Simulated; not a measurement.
Computed results, one entry a study.

```
LiSc (built on the sites of a database entry of ScCu): relaxing the cell for a p
1.0
     3.45083    0.00000    0.00000
     0.00000    3.45083    0.00000
     0.00000    0.00000    3.45083
Sc Li
1 1
Direct
  0.50000 0.50000 0.50000
  0.00000 0.00000 0.00000
# method: DFT PBEsol, scalar-relativistic, plane waves, PAW
# program: unnamed code
# settings of one run: cutoff 420 eV, 12×12×12 k-mesh, Methfessel-Paxton occupations, smearing width 0.15 eV
# cost: 4 runs, 5.9 s in all on 4 threads of Arm Neoverse V2, shared host (the runs of this entry)
# notes: The structure was built from a prototype and need not be the compound’s stable phase. The starting cell was built on a prototype and not taken from a measurement, so the phase need not exist.
# space group after relaxation (within 0.01 Å): Pm-3m
# lattice constant a: 3.451 Å
# lattice constant b: 3.451 Å
# lattice constant c: 3.451 Å
# volume per atom: 20.5 Å³
```

[Logs are printed without paths, hosts, clocks, repeated set-up lines and the standing remarks that a program may print on its own settings, such as how far it seeks lower states.]

[Hosts, paths, dates, database ids (printed as entryN), source tags and the programs' standing remarks are cut or masked in the printed files.]
